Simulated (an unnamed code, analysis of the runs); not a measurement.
# From contact to tunnelling in a linear Pt chain, part 3 of 4

How fast does the current decay across a gap in a linear Pt chain?

unnamed code; DFT revPBE, plane waves, PAW; relaxation of a chain's period (the session's first sound run).

So far, conductance of the junction (G₀): step 4 (transmission between the leads, stretch of the bond -0.2 Å …) 3.93; step 5 (stretch of the bond 0.3 Å) 3.72.

### 7. Transmission, stretch of the bond 0.7 Å, k-mesh 1×1×5

This step: DFT revPBE, plane waves, PAW; transmission of a junction in a chain (unnamed code).

The bond is now opened by 0.7 Å, the other bonds kept.

The cell differs from the one that the last finished run ended in (c 28.656 → 29.056 Å).

Contents of input.yaml:

```yaml
crystal:
  lattice:
    - [7.5, 0.0, 0.0]
    - [0.0, 7.5, 0.0]
    - [0.0, 0.0, 29.0559650162]
  atoms:
    - { symbol: Pt, position: [0.5, 0.5, 0.0] }
    - { symbol: Pt, position: [0.5, 0.5, 0.081325713] }
    - { symbol: Pt, position: [0.5, 0.5, 0.162651427] }
    - { symbol: Pt, position: [0.5, 0.5, 0.24397714] }
    - { symbol: Pt, position: [0.5, 0.5, 0.325302854] }
    - { symbol: Pt, position: [0.5, 0.5, 0.406628567] }
    - { symbol: Pt, position: [0.5, 0.5, 0.512045719] }
    - { symbol: Pt, position: [0.5, 0.5, 0.593371433] }
    - { symbol: Pt, position: [0.5, 0.5, 0.674697146] }
    - { symbol: Pt, position: [0.5, 0.5, 0.75602286] }
    - { symbol: Pt, position: [0.5, 0.5, 0.837348573] }
    - { symbol: Pt, position: [0.5, 0.5, 0.918674287] }
kpoints:
  mp_grid: { grid: [1, 1, 5] }
scf:
  occupations: { method: fermi_dirac, width: 0.05 }
hamiltonian:
  xc: revpbe
output:
  transmission:
    e_range: [-2, 2]
    de: 0.035
    kmesh: [1, 1]
    reduced_basis: true
    leads: [[11, 0]]
  dos: { projected: true, e_range: [-4, 3] }
  write_potential: true
  write_density: true
  volumetric_format: npy
```

Launch:

```console
dft run input.yaml --threads 4 --pin off --max-ram 8192MiB --backend cpu --events-out ev --progress --plain --runs-dir out
```

Numbers of over 12 decimals in the logs are rounded to 6 here.

The log of the run:

```text
[...]
Crystal: 12 atoms, lattice volume = 1634.398 Å³
Basis set: ecut = 420 eV, 31945 PW (Γ)
Bands: 130, of which v1, the nominal top of the filled ones, is band 108 counted from 1 (107 counted from 0)
Symmetry: 16 space group operations
[...]
k-points: 3 of 5
[...]
basis      : 497 plane waves across, 36 finite elements along
  points     : 1, standing for a mesh of 1 x 1
[...]
filled         : 31.0 meV under the level at which it is neutral
    channels       : 4.000000e0 a spin
[...]
junction   : crystal 0 to crystal 0, -0.48 to 26.21 Å
    transmission   : 2.468486e0 a spin
[...]
conductance    : 3.3945e14 S/m² at 300 K (3.3948e14 on every other energy)
[...]
resistance     : 1.1310e-3 Ω µm² beyond half of each lead's own
[key lines of the parts left out:]
SCF converged after 12 iterations
Free energy (F): -150364.956320 eV
Fermi energy:    -2.809286 eV
```

It took 2 min on 4 threads of AMD EPYC 7571, shared host; peak memory 2.9 GiB; 7.5 min of CPU time.

Table of transmission, one spin by energy, zero at the Fermi level:

energy (eV), transmission, one spin and a bar from the least value:
```
   -2.000       0.80 
   -1.790       0.92 ##
   -1.615       1.04 ###
   -1.405       1.19 #####
   -1.195       1.33 #######
   -0.985       1.46 #########
   -0.810       1.62 ###########
   -0.600       1.81 ##############
   -0.495       3.01 ##############################
   -0.390       1.97 ################
   -0.215       2.18 ###################
   -0.005       2.47 #######################
    0.065       2.52 #######################
    0.205       2.29 ####################
    0.415       1.88 ###############
    0.590       1.59 ###########
    0.800       1.12 ####
    1.010       0.93 ##
    1.185       0.93 ##
    1.395       0.94 ##
    1.605       0.94 ##
    1.815       0.95 ##
```

The conductance is 2.46 G₀, with 4 channels a spin open in the lead. The conductance is 0.66 times that of the last run that gave one. The lead's Hamiltonian steps by 8.2 meV, which the program lets pass, though it counts in the error estimate.

### 8. Transmission, stretch of the bond 1.2 Å, k-mesh 1×1×5

The bond is now opened by 1.2 Å, the other bonds kept.

The cell differs from the one that the last finished run ended in (c 29.056 → 29.556 Å).

input.yaml, the sections that differ from step 7:

```yaml
crystal:
  lattice:
    - [7.5, 0.0, 0.0]
    - [0.0, 7.5, 0.0]
    - [0.0, 0.0, 29.5559650162]
  atoms:
    - { symbol: Pt, position: [0.5, 0.5, 0.0] }
    - { symbol: Pt, position: [0.5, 0.5, 0.079949922] }
    - { symbol: Pt, position: [0.5, 0.5, 0.159899843] }
    - { symbol: Pt, position: [0.5, 0.5, 0.239849765] }
    - { symbol: Pt, position: [0.5, 0.5, 0.319799686] }
    - { symbol: Pt, position: [0.5, 0.5, 0.399749608] }
    - { symbol: Pt, position: [0.5, 0.5, 0.520300471] }
    - { symbol: Pt, position: [0.5, 0.5, 0.600250392] }
    - { symbol: Pt, position: [0.5, 0.5, 0.680200314] }
    - { symbol: Pt, position: [0.5, 0.5, 0.760150235] }
    - { symbol: Pt, position: [0.5, 0.5, 0.840100157] }
    - { symbol: Pt, position: [0.5, 0.5, 0.920050078] }
# kpoints, scf, hamiltonian, output: as in step 7
```

The log of the run:

```text
[...]
Crystal: 12 atoms, lattice volume = 1662.523 Å³
Basis set: ecut = 420 eV, 32563 PW (Γ)
Bands: 130, of which v1, the nominal top of the filled ones, is band 108 counted from 1 (107 counted from 0)
Symmetry: 16 space group operations
[...]
k-points: 3 of 5
[...]
basis      : 497 plane waves across, 37 finite elements along
  points     : 1, standing for a mesh of 1 x 1
[...]
filled         : 39.0 meV under the level at which it is neutral
    channels       : 4.000000e0 a spin
[...]
junction   : crystal 0 to crystal 0, -0.48 to 26.71 Å
    transmission   : 1.053500e0 a spin
[...]
conductance    : 1.4497e14 S/m² at 300 K (1.4499e14 on every other energy)
[...]
resistance     : 5.0831e-3 Ω µm² beyond half of each lead's own
[key lines of the parts left out:]
SCF converged after 14 iterations
Free energy (F): -150364.484317 eV
Fermi energy:    -2.838175 eV
```

It took 2.1 min on 4 threads; peak memory 2.9 GiB.

The conductance is 1.05 G₀, with 4 channels a spin open in the lead. The conductance is 0.43 times that of the last run that gave one. The lead's Hamiltonian steps by 6.3 meV, which the program lets pass, though it counts in the error estimate.

### 9. The open system, stretch of the bond 1.8 Å, k-mesh 1×1×4

The bond is now opened by 1.8 Å, the other bonds kept.

The cell differs from the one that the last finished run ended in (c 29.556 → 30.156 Å).

Contents of input.yaml:

```yaml
crystal:
  lattice:
    - [7.5, 0.0, 0.0]
    - [0.0, 7.5, 0.0]
    - [0.0, 0.0, 30.1559650162]
  atoms:
    - { symbol: Pt, position: [0.5, 0.5, 0.0] }
    - { symbol: Pt, position: [0.5, 0.5, 0.078359193] }
    - { symbol: Pt, position: [0.5, 0.5, 0.156718386] }
    - { symbol: Pt, position: [0.5, 0.5, 0.235077579] }
    - { symbol: Pt, position: [0.5, 0.5, 0.313436772] }
    - { symbol: Pt, position: [0.5, 0.5, 0.391795965] }
    - { symbol: Pt, position: [0.5, 0.5, 0.529844842] }
    - { symbol: Pt, position: [0.5, 0.5, 0.608204035] }
    - { symbol: Pt, position: [0.5, 0.5, 0.686563228] }
    - { symbol: Pt, position: [0.5, 0.5, 0.764922421] }
    - { symbol: Pt, position: [0.5, 0.5, 0.843281614] }
    - { symbol: Pt, position: [0.5, 0.5, 0.921640807] }
kpoints:
  mp_grid: { grid: [1, 1, 4] }
scf:
  occupations: { method: fermi_dirac, width: 0.05 }
hamiltonian:
  xc: revpbe
output:
  transmission:
    e_range: [-2, 2]
    de: 0.035
    kmesh: [1, 1]
    reduced_basis: true
    leads: [[11, 0]]
  dos: { projected: true, e_range: [-4, 3] }
  write_potential: true
  write_density: true
  volumetric_format: npy
  elf: true
```

The log of the run:

```text
[...]
Crystal: 12 atoms, lattice volume = 1696.273 Å³
Basis set: ecut = 420 eV, 33213 PW (Γ)
Bands: 130, of which v1, the nominal top of the filled ones, is band 108 counted from 1 (107 counted from 0)
Symmetry: 16 space group operations
[...]
k-points: 3 of 4
[...]
points     : 1, standing for a mesh of 1 x 1
[...]
filled         : 41.2 meV under the level at which it is neutral
    channels       : 4.000000e0 a spin
[...]
junction   : crystal 0 to crystal 0, -0.48 to 27.31 Å
    transmission   : 3.293210e-1 a spin
[...]
conductance    : 4.5467e13 S/m² at 300 K (4.5481e13 on every other energy)
[...]
resistance     : 2.0179e-2 Ω µm² beyond half of each lead's own
[key lines of the parts left out:]
SCF converged after 14 iterations
Free energy (F): -150364.295540 eV
Fermi energy:    -2.871421 eV
```

Elapsed: 2.2 min, on 4 threads; peak memory 3 GiB.

The conductance is 0.330 G₀, with 4 channels a spin open in the lead. The conductance is 0.31 times that of the last run that gave one. The lead's Hamiltonian steps by 16.4 meV, which the program lets pass, though it counts in the error estimate.

### 10. Landauer integrals

This step: Landauer integrals over the computed T(E), interpolated linearly between its energies (analysis of the runs above).

Numbers from this step:

- conductance at 300 K, interpolated from T(E): 0.3301 G₀
- thermopower at 300 K: -3.885 μV/K
- Lorenz number over L0: 0.9964

T(E) held rigid; rough near sharp steps of T(E). Conductance at 300 K against shift of the leads' level:

```tsv
shift of the leads' level (eV)	conductance at 300 K (G₀)
-1.65	0.0552
-1.55	0.0628
-1.40	0.0813
-1.30	0.0959
-1.20	0.109
-1.10	0.117
-0.95	0.123
-0.85	0.128
-0.75	0.137
-0.65	0.153
-0.50	0.193
-0.40	0.225
-0.30	0.259
-0.15	0.301
-0.05	0.321
0.05	0.339
0.15	0.353
0.30	0.355
0.40	0.344
0.50	0.333
0.65	0.319
0.75	0.313
0.85	0.311
0.95	0.314
1.10	0.325
1.20	0.334
1.30	0.345
1.40	0.356
1.55	0.375
1.65	0.389
```

T(E) held rigid; rough near sharp steps of T(E). Thermopower at 300 K against shift of the leads' level:

```tsv
shift of the leads' level (eV)	thermopower at 300 K (μV/K)
-1.65	-8.72
-1.55	-11.5
-1.45	-12.9
-1.40	-12.8
-1.30	-10.8
-1.20	-7.17
-1.10	-3.71
-1.05	-2.62
-0.95	-2.30
-0.85	-3.96
-0.75	-6.61
-0.65	-9.64
-0.60	-10.8
-0.50	-11.8
-0.40	-10.9
-0.30	-9.06
-0.20	-6.68
-0.15	-5.63
-0.05	-4.25
0.05	-3.54
0.15	-2.05
0.20	-0.906
0.30	1.44
0.40	2.49
0.50	2.29
0.60	2.00
0.65	1.71
0.75	0.898
0.85	-0.0869
0.95	-1.24
1.05	-1.76
1.10	-1.89
1.20	-2.11
1.30	-2.30
1.40	-2.46
1.45	-2.53
1.55	-2.64
1.65	-2.73
```

The two levels move by half the bias each and T(E) is held rigid. The current from the zero-bias T(E) by bias:

```tsv
bias (V)	current from the zero-bias T(E) (μA)
0.000	0
0.100	2.56
0.200	5.11
0.300	7.65
0.400	10.2
0.500	12.6
0.600	15.1
0.700	17.4
0.800	19.6
0.900	21.8
1.000	23.9
1.100	25.9
1.200	27.8
1.300	29.7
1.400	31.5
1.500	33.2
1.600	35.0
1.700	36.7
1.800	38.4
1.900	40.1
2.000	41.8
```

The thermopower is -3.89 μV/K. The Lorenz ratio is 1.00, where the Wiedemann-Franz law gives 1. Moving the level by up to 0.1 eV either way gives -4.8 to -3.0 μV/K.

### 11. Transmission between the leads, stretch of the bond 2.5 Å, k-mesh 1×1×4

This step: DFT revPBE, plane waves, PAW; transmission of a junction in a chain (unnamed code).

The bond is now opened by 2.5 Å, the other bonds kept.

The cell differs from the one that the last finished run ended in (c 30.156 → 30.856 Å).

Contents of input.yaml:

```yaml
crystal:
  lattice:
    - [7.5, 0.0, 0.0]
    - [0.0, 7.5, 0.0]
    - [0.0, 0.0, 30.8559650162]
  atoms:
    - { symbol: Pt, position: [0.5, 0.5, 0.0] }
    - { symbol: Pt, position: [0.5, 0.5, 0.076581532] }
    - { symbol: Pt, position: [0.5, 0.5, 0.153163065] }
    - { symbol: Pt, position: [0.5, 0.5, 0.229744597] }
    - { symbol: Pt, position: [0.5, 0.5, 0.30632613] }
    - { symbol: Pt, position: [0.5, 0.5, 0.382907662] }
    - { symbol: Pt, position: [0.5, 0.5, 0.540510806] }
    - { symbol: Pt, position: [0.5, 0.5, 0.617092338] }
    - { symbol: Pt, position: [0.5, 0.5, 0.69367387] }
    - { symbol: Pt, position: [0.5, 0.5, 0.770255403] }
    - { symbol: Pt, position: [0.5, 0.5, 0.846836935] }
    - { symbol: Pt, position: [0.5, 0.5, 0.923418468] }
kpoints:
  mp_grid: { grid: [1, 1, 4] }
scf:
  occupations: { method: fermi_dirac, width: 0.05 }
hamiltonian:
  xc: revpbe
output:
  transmission:
    e_range: [-2, 2]
    de: 0.035
    kmesh: [1, 1]
    reduced_basis: true
    leads: [[11, 0]]
  dos: { projected: true, e_range: [-4, 3] }
  write_potential: true
  write_density: true
  volumetric_format: npy
```

The log of the run:

```text
[...]
Crystal: 12 atoms, lattice volume = 1735.648 Å³
Basis set: ecut = 420 eV, 33951 PW (Γ)
Bands: 130, of which v1, the nominal top of the filled ones, is band 108 counted from 1 (107 counted from 0)
Symmetry: 16 space group operations
[...]
k-points: 3 of 4
[...]
points     : 1, standing for a mesh of 1 x 1
[...]
filled         : 41.8 meV under the level at which it is neutral
    channels       : 4.000000e0 a spin
[...]
junction   : crystal 0 to crystal 0, -0.48 to 28.01 Å
    transmission   : 7.325384e-2 a spin
[...]
conductance    : 1.0152e13 S/m² at 300 K (1.0158e13 on every other energy)
[...]
resistance     : 9.6690e-2 Ω µm² beyond half of each lead's own
[key lines of the parts left out:]
SCF converged after 15 iterations
Free energy (F): -150364.254641 eV
Fermi energy:    -2.915407 eV
```

Wall time 2.5 min (4 threads); peak memory 3.1 GiB.

The conductance is 0.0737 G₀, with 4 channels a spin open in the lead. The conductance is 0.22 times that of the last run that gave one. The lead's Hamiltonian steps by 20.7 meV, which the program lets pass, though it counts in the error estimate.

### 12. The open system, stretch of the bond 3.3 Å, k-mesh 1×1×4

The bond is now opened by 3.3 Å, the other bonds kept.

The cell differs from the one that the last finished run ended in (c 30.856 → 31.656 Å).

input.yaml, the sections that differ from step 11:

```yaml
crystal:
  lattice:
    - [7.5, 0.0, 0.0]
    - [0.0, 7.5, 0.0]
    - [0.0, 0.0, 31.6559650162]
  atoms:
    - { symbol: Pt, position: [0.5, 0.5, 0.0] }
    - { symbol: Pt, position: [0.5, 0.5, 0.074646187] }
    - { symbol: Pt, position: [0.5, 0.5, 0.149292374] }
    - { symbol: Pt, position: [0.5, 0.5, 0.223938561] }
    - { symbol: Pt, position: [0.5, 0.5, 0.298584748] }
    - { symbol: Pt, position: [0.5, 0.5, 0.373230935] }
    - { symbol: Pt, position: [0.5, 0.5, 0.552122878] }
    - { symbol: Pt, position: [0.5, 0.5, 0.626769065] }
    - { symbol: Pt, position: [0.5, 0.5, 0.701415252] }
    - { symbol: Pt, position: [0.5, 0.5, 0.776061439] }
    - { symbol: Pt, position: [0.5, 0.5, 0.850707626] }
    - { symbol: Pt, position: [0.5, 0.5, 0.925353813] }
# kpoints, scf, hamiltonian, output: as in step 11
```

The log of the run:

```text
[...]
Crystal: 12 atoms, lattice volume = 1780.648 Å³
Basis set: ecut = 420 eV, 34785 PW (Γ)
Bands: 130, of which v1, the nominal top of the filled ones, is band 108 counted from 1 (107 counted from 0)
Symmetry: 16 space group operations
[...]
k-points: 3 of 4
[...]
points     : 1, standing for a mesh of 1 x 1
[...]
filled         : 42.1 meV under the level at which it is neutral
    channels       : 4.000000e0 a spin
[...]
junction   : crystal 0 to crystal 0, -0.48 to 28.81 Å
    transmission   : 1.251854e-2 a spin
[...]
conductance    : 1.7404e12 S/m² at 300 K (1.7421e12 on every other energy)
[...]
resistance     : 5.7276e-1 Ω µm² beyond half of each lead's own
[key lines of the parts left out:]
SCF converged after 16 iterations
Free energy (F): -150364.251444 eV
Fermi energy:    -2.969162 eV
```

The job ended after 2.5 min (4 threads; peak memory 3.1 GiB; 9.4 min of CPU time).

Table of transmission, one spin by energy, zero at the Fermi level:

energy (eV), transmission, one spin and a bar:
```
    -2.00     0.0004 
    -1.90     0.0004 
    -1.79     0.0005 
    -1.69     0.0008 
    -1.58     0.0009 
    -1.48     0.0011 
    -1.37     0.0015 #
    -1.23     0.0021 #
    -1.12     0.0025 #
    -1.02     0.0028 ##
    -0.92     0.0029 ##
    -0.81     0.0032 ##
    -0.70     0.0036 ##
    -0.60     0.0044 ###
    -0.49     0.0056 ###
    -0.39     0.0071 ####
    -0.28     0.0088 #####
    -0.18     0.0103 ######
    -0.07     0.0116 #######
    -0.01     0.0125 ########
     0.07     0.0136 #########
     0.17     0.0154 ##########
     0.28     0.0159 ##########
     0.38     0.0154 ##########
     0.48     0.0156 ##########
     0.59     0.0159 ##########
     0.69     0.0165 ###########
     0.80     0.0172 ###########
     0.91     0.0181 ############
     1.01     0.0194 ############
     1.11     0.0208 #############
     1.22     0.0225 ##############
     1.36     0.0253 ################
     1.47     0.0277 ##################
     1.57     0.0305 ####################
     1.68     0.0337 ######################
     1.78     0.0373 ########################
     1.89     0.0415 ###########################
     1.99     0.0463 ##############################
```

The conductance is 0.0126 G₀, with 4 channels a spin open in the lead. The conductance is 0.17 times that of the last run that gave one. The lead's Hamiltonian steps by 21.9 meV, which the program lets pass, though it counts in the error estimate. The largest term of the program's error estimate is 5 %.

### 13. Transmission between the leads, stretch of the bond 4.2 Å, k-mesh 1×1×4

The bond is now opened by 4.2 Å, the other bonds kept.

The cell differs from the one that the last finished run ended in (c 31.656 → 32.556 Å).

input.yaml, the sections that differ from step 12:

```yaml
crystal:
  lattice:
    - [7.5, 0.0, 0.0]
    - [0.0, 7.5, 0.0]
    - [0.0, 0.0, 32.5559650162]
  atoms:
    - { symbol: Pt, position: [0.5, 0.5, 0.0] }
    - { symbol: Pt, position: [0.5, 0.5, 0.072582615] }
    - { symbol: Pt, position: [0.5, 0.5, 0.145165231] }
    - { symbol: Pt, position: [0.5, 0.5, 0.217747846] }
    - { symbol: Pt, position: [0.5, 0.5, 0.290330461] }
    - { symbol: Pt, position: [0.5, 0.5, 0.362913077] }
    - { symbol: Pt, position: [0.5, 0.5, 0.564504308] }
    - { symbol: Pt, position: [0.5, 0.5, 0.637086923] }
    - { symbol: Pt, position: [0.5, 0.5, 0.709669539] }
    - { symbol: Pt, position: [0.5, 0.5, 0.782252154] }
    - { symbol: Pt, position: [0.5, 0.5, 0.854834769] }
    - { symbol: Pt, position: [0.5, 0.5, 0.927417385] }
# kpoints, scf, hamiltonian, output: as in step 12
```

The log of the run:

```text
[...]
Crystal: 12 atoms, lattice volume = 1831.273 Å³
Basis set: ecut = 420 eV, 35781 PW (Γ)
Bands: 130, of which v1, the nominal top of the filled ones, is band 108 counted from 1 (107 counted from 0)
Symmetry: 16 space group operations
[...]
k-points: 3 of 4
[...]
basis      : 497 plane waves across, 41 finite elements along
  points     : 1, standing for a mesh of 1 x 1
[...]
filled         : 42.4 meV under the level at which it is neutral
    channels       : 4.000000e0 a spin
[...]
junction   : crystal 0 to crystal 0, -0.48 to 29.71 Å
    transmission   : 1.652655e-3 a spin
[...]
conductance    : 2.3041e11 S/m² at 300 K (2.3070e11 on every other energy)
[...]
resistance     : 4.3382e0 Ω µm² beyond half of each lead's own
[key lines of the parts left out:]
SCF converged after 14 iterations
Free energy (F): -150364.252723 eV
Fermi energy:    -3.029676 eV
```

It took 2.6 min on 4 threads; peak memory 3.2 GiB.

The conductance is 0.00167 G₀, with 4 channels a spin open in the lead. The conductance is 0.13 times that of the last run that gave one. The lead's Hamiltonian steps by 22.2 meV, which the program lets pass, though it counts in the error estimate. The largest term of the program's error estimate is 7 %.

### 14. Side by side

Times are for 4 threads of AMD EPYC 7571, shared host. Results by setting:

```tsv
no.	stretch of the bond (Å)	conductance at 300 K (G₀)	time	memory (GiB)
1	-0.2	3.926	2.2 min	2.8
2	0.3	3.723	2 min	2.9
3	0.7	2.464	2 min	2.9
4	1.2	1.052	2.1 min	2.9
5	1.8	0.3301	2.2 min	3.0
6	2.5	0.07370	2.5 min	3.1
7	3.3	0.01264	2.5 min	3.1
8	4.2	0.001673	2.6 min	3.2
```

The runs together. Table of transmission by energy, zero at the Fermi level:

```tsv
energy (eV)	-0.2	0.3	1.2	1.8	3.3	4.2
-2.000	2.11	2.18	0.202	0.0336	3.8e-4	2.8e-5
-1.790	2.82	2.29	0.243	0.0418	5.0e-4	3.8e-5
-1.615	3.21	2.46	0.300	0.0566	8.2e-4	6.9e-5
-1.405	5.22	2.75	0.384	0.0804	0.00136	1.2e-4
-1.195	5.66	3.17	0.461	0.110	0.00227	2.2e-4
-0.985	5.73	3.64	0.499	0.122	0.00281	2.9e-4
-0.810	5.53	4.20	0.542	0.130	0.00317	3.4e-4
-0.600	4.60	5.33	0.635	0.163	0.00443	5.0e-4
-0.390	3.87	3.51	0.785	0.229	0.00714	8.6e-4
-0.215	3.90	3.62	0.916	0.285	0.00982	0.00122
-0.005	3.93	3.72	1.05	0.329	0.0125	0.00165
0.100	3.93	3.74	1.08	0.347	0.0143	0.00195
0.205	3.91	3.65	1.04	0.358	0.0157	0.00219
0.415	2.93	2.77	0.937	0.342	0.0154	0.00219
0.590	2.88	2.63	0.827	0.324	0.0159	0.00236
0.800	2.50	1.93	0.713	0.311	0.0172	0.00268
1.010	1.000	0.994	0.686	0.318	0.0194	0.00318
1.185	1.000	0.994	0.697	0.333	0.0219	0.00377
1.395	1.000	0.995	0.715	0.355	0.0260	0.00473
1.605	1.000	0.995	0.735	0.383	0.0315	0.00608
1.815	1.000	0.996	0.758	0.414	0.0387	0.00796
```

### 15. The trend

This step: exponential fit of the tunnelling conductance (analysis of the runs above).

A straight line through the logarithm tests for exponential decay.

Table of conductance of the junction by stretch of one bond:

```tsv
stretch of one bond (Å)	conductance of the junction (G₀)
1.800	0.330
2.500	0.0737
3.300	0.0126
4.200	0.00167
```

Least-squares line through the logarithm of the conductance of the junction (ln values against stretch of one bond). The fit:

```tsv
slope	intercept	r.m.s. residual	points
-2.204	2.88	0.02054	4
```

By hand, from the two widest gaps: β = ln(0.0126 / 0.00167) / 0.9 Å = 2.25 per Å. With G ∝ exp(−2κd), κ = 1.123 Å⁻¹, and a flat barrier of ħ²κ²/2m = 3.81 eV·Å² × κ² = 4.81 eV would give it.

(Part 3 of 4 ends here.)

[Logs are printed without paths, hosts, clocks, repeated set-up lines and the standing remarks that a program may print on its own settings, such as how far it seeks lower states.]

[Hosts, paths, dates, database ids (printed as entryN), source tags and the programs' standing remarks are cut or masked in the printed files.]
